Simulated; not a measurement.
# Ni(100): dipole of the cell against applied field, fitted and tested on a withheld row

System: Ni(100), 6 Ni in the cell. Cell as run: a = 2.489, b = 2.489, c = 26.800 Å, angles 90.0, 90.0, 90.0°, 6 atoms. From the study “How Ni(100) screens a field”.

Method: plane-wave DFT, LDA, built-in PAW; screening of a field by a metal slab. The program's warnings: xc potential rough in thin density. The atoms are held at bulk positions with the tabulated experimental lattice constant.

The table, with one value held back:

```
applied field (V/Å)  dipole of the cell (e·Å)
               -0.2                   -0.0817
               -0.1                   -0.0408
              -0.05                   -0.0204
                  0                    0.0000
               0.05                    0.0204
                0.1                    0.0408
                0.2                         ?
                0.4                    0.1634
```

**Question.** Choose a law, fit it, and give the withheld dipole of the cell (applied field = 0.2 V/Å).

**Law.** In a weak field the induced dipole is proportional to the field, so the points should lie on a straight line whose intercept is the permanent dipole. In symbols, p = c0 + c1 F, with dipole of the cell in e·Å.

**Fit.** Least squares on 7 rows: the means are 0.0285714 for F and 0.0116714 for the value; the sums about the means are Sxx = 0.219286 and Sxy = 0.0895657. So c1 = Sxy/Sxx = 0.408443 and c0 = 0.0116714 − c1 × 0.0285714 = 1.6287e-6.

```
applied field (V/Å)  computed       fit  computed − fit
               -0.2   -0.0817  -0.08169        -0.00001
               -0.1   -0.0408  -0.04084         0.00004
              -0.05   -0.0204  -0.02042         0.00002
                  0    0.0000   0.00000         0.00000
               0.05    0.0204   0.02042        -0.00002
                0.1    0.0408   0.04085        -0.00005
                0.4    0.1634   0.16338         0.00002
```

The slope, 0.408 e Å²/V, is the response of the cell; times 14.40 eV Å it is a polarisability volume α of 5.88 Å³. Over the cell's area of 6.195 Å², 4πα/A = 11.9 Å, which in a slab model is d (1 − 1/ε).

**Prediction.** At applied field = 0.2 V/Å the law predicts 0.08169 e·Å. The computed value is 0.0817 e·Å, within one unit of its last digit of the prediction. The row lies between fitted rows, so this is an interpolation. The miss is of the size of the rounding of the printed values.

Wall times in the study that this comes from, which may hold more runs than are used here (SCF, LDA, spin-polarised, Ni, 6 atoms, k-mesh 20×20×1, cutoff 420 eV): 8 runs, 3.8 to 5.8 min each, on 4 threads of Arm Neoverse N1, shared host.

[Logs are printed without paths, hosts, clocks, repeated set-up lines and the standing remarks that a program may print on its own settings, such as how far it seeks lower states.]

[Hosts, paths, dates, database ids (printed as entryN), source tags and the programs' standing remarks are cut or masked in the printed files.]

[Maps of the electrostatic potential energy from the program leave out the sawtooth potential of an applied field or a dipole correction, so their vacuum need not be flat; planar profiles and work functions include it.]
